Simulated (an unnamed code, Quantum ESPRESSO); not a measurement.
# Screening length, field energy and apparent supercell permittivity of a single H-SiC-F sheet

## Two dipoles before a stronger field

The material is one layer of silicon carbide in the chair form, with hydrogen on one face and fluorine on the other. I treat it as hypothetical. If it is to sit between gate electrodes, I need to know how much of the voltage drop it takes away and how much energy it gains in the field. I have its dipole without field and in a weak field. From these two values I want to predict the state at 0.3000 V/Å by hand and check the full calculation there. I also want to see what permittivity a careless reading of the supercell would give.

| quantity | symbol | value | unit | origin |
| --- | --- | --- | --- | --- |
| dipole of a cell without field, counted along the field direction | p_0 | 0.1158 | e Å | computed [1] |
| weak field in the vacuum | F_1 | 0.1000 | V/Å | computed [1] |
| dipole in that field | p_1 | 0.13297 | e Å | computed [1] |
| stronger field | F_3 | 0.3000 | V/Å | computed [1] |
| area of the cell | A | 8.640 | Å² | computed [1] |
| distance between the outer atomic planes | t | 3.514 | Å | computed [1] |
| period of the supercell along the normal | c | 20.37 | Å | computed [1] |
| gap without field | E_g | 2.691 | eV | computed [1] |

[1] Computed: Quantum ESPRESSO 7.5, plane-wave DFT, PBE, GBRV ultrasoft pseudopotentials.

Constants: ε_0 = 8.8542×10⁻¹² F/m; e = 1.6022×10⁻¹⁹ C.

## The law and its one real assumption

The electrons minimise the energy, so a small change of the outer field F₀ changes the energy, to first order, only through the explicit coupling of charge to field. For a neutral slab this gives

dE/dF₀ = −p(F₀)

with any density functional. I now assume that the dipole is linear in the field, p = p₀ + αF₀. Integration gives

ΔE = −p₀F₀ − ½αF₀²

The assumption looks safe here. Even unscreened, the stronger field would drop only about 1 V between the outer atomic planes, less than half the gap of 2.691 eV in electron energy. The electrons should shift within their bonds without crossing the gap.

A layer of dipoles steps the potential by p/(ε₀A). The induced part of the step, αF₀/(ε₀A), opposes the outer voltage drop, as if a length of vacuum had been removed:

ℓ = α/(ε₀A)

## From the weak field to a length

First I put the vacuum permittivity into units that suit a unit cell. Dividing by e turns coulombs into elementary charges, and 10⁻¹⁰ turns "per metre" into "per ångström":

ε̃₀ = (8.8542×10⁻¹² / 1.6022×10⁻¹⁹) × 10⁻¹⁰ = 0.005526 e/(V Å)

The polarisability follows from the two dipoles:

α = (p₁ − p₀)/F₁ = (0.13297 − 0.1158)/0.1000 = 0.1717 e Å²/V

The screening length is then

ℓ = 0.1717/(0.005526 × 8.640) = 3.596 Å

It slightly exceeds the distance between the outer atomic planes:

ℓ − t = 3.596 − 3.514 = 0.0820 Å

This does not make the layer a metal. A perfect conductor screens from image plane to image plane. A dielectric of thickness t_eff has the field F₀/ε inside and removes only

ℓ = t_eff(1 − 1/ε)

The thickness t_eff must therefore be larger than ℓ, and the polarisable electron cloud must reach beyond the outer nuclei. If I put t in place of t_eff, I would get a negative ε, which shows that the nuclei are the wrong place to end the dielectric.

I would not lean on the small excess itself. PBE usually makes electrons somewhat too easy to displace. Since ℓ is proportional to α, an error of roughly 3 % shifts ℓ by about 0.1 Å, enough to remove the excess.

## The stronger field

The field points along the permanent dipole, so both terms lower the energy.

p₃ = 0.1158 + 0.1717 × 0.3000 = 0.1673 e Å

ΔE = −0.1158 × 0.3000 − ½ × 0.1717 × 0.3000²

ΔE = −0.03474 − 0.007726 = −0.04247 eV = −42.47 meV per cell

The permanent dipole supplies about four fifths of this. In a reversed field of the same strength its term changes sign, and linear response gives a rise of about 27 meV.

The total dipole steps the potential across the layer by

ΔV = 0.1673/(0.005526 × 8.640) = 3.50 V

About 70 % of the step is there without any field. That the step in electron energy exceeds the gap does not close the gap: without a field, such a step is simply the difference between the ionisation energies at the two faces.

## The permittivity that belongs to the box

Leaving the permanent dipole aside, the field averaged over the supercell is F₀(1 − ℓ/c), while the displacement field remains ε₀F₀. Their ratio looks like a relative permittivity:

ε_cell = 1/(1 − ℓ/c) = 1/(1 − 3.596/20.37) = 1.21

With twice the period the same sheet would give about 1.1, and with endless vacuum exactly 1. The number describes the box, whereas ℓ belongs to the layer itself.

## Holding the atoms

For a mechanical scale, I take the pull on each face if the field were screened fully:

½ε₀F₃² = ½ × 8.8542×10⁻¹² × (0.3000×10¹⁰)² Pa = 0.0398 GPa

This is tiny beside the stiffness of covalent bonds, but it does not justify holding the atoms still. In an insulator the field reaches the polar bonds and pulls their ions in opposite directions. My α is therefore the electronic response alone. In a stable sheet, ions free to follow a static field would add to it and lengthen ℓ.

## Against the full runs

The reference is a set of self-consistent PBE calculations with a dipole correction and the atoms held. Their geometry, including the cell area and the distance between the outer planes, was taken over from a relaxation with another plane-wave code, the unnamed code. The energy changes are differences of total energies.

Computed dipole and energy, atoms held (computed: Quantum ESPRESSO 7.5, plane-wave DFT, PBE, GBRV ultrasoft pseudopotentials):

| field (V/Å) | dipole (e Å) | energy change (meV) |
| --- | --- | --- |
| 0 | 0.1158 | 0 |
| 0.1000 | 0.1330 | −12.44 |
| 0.2000 | 0.1501 | −26.59 |
| 0.3000 | 0.1672 | −42.46 |

| quantity | this estimate | held against | unit | estimate less reference |
| --- | --- | --- | --- | --- |
| dipole at the stronger field; reference: self-consistent run with a dipole correction | 0.1673 | 0.1672 (a) | e Å | +1.0×10⁻⁴ |
| change of energy; reference: difference of total energies | −42.47 | −42.46 (a) | meV | −0.010 (−0.0 %) |

(a) Full calculation, as in [1].

The energy agrees to within the last printed digit. The dipole is overestimated by a trace, because in the full calculation the response weakens very slightly as the field grows. The two dipoles I started from belong to the same set of runs, so this confirms linearity and the force theorem, and leaves the accuracy of PBE untouched.

## What the agreement says about the layer

Because the two faces differ, symmetry allows the dipole a term in F₀², which a sheet with equivalent faces could not have. Up to 0.3000 V/Å any such curvature stays below about one per cent of the induced dipole. The layer is strongly polar, yet its electrons respond almost like springs: the field stretches the charge cloud without moving electrons across the gap.

That picture must fail in much stronger fields, when the outer potential draws electrons from the layer into the vacuum. Within the range tested, I can describe the clamped sheet between electrodes by its permanent dipole and a screening length of about 3.6 Å. The apparent permittivity of 1.21 should not go into a device model.

Measured cost of this study's runs, whether or not they are used above (PBE, SiHCF, 4 atoms), on shared hosts:

| program | run | k-mesh | cutoff | hardware | runs | wall time |
| --- | --- | --- | --- | --- | --- | --- |
| unnamed code | cell relaxation | 12×12×1 | 420 eV | 2 threads of Arm Neoverse V2 | 1 | 23 s |

Each time is that of one step. Some steps read the files of earlier runs, which need not all be listed here.
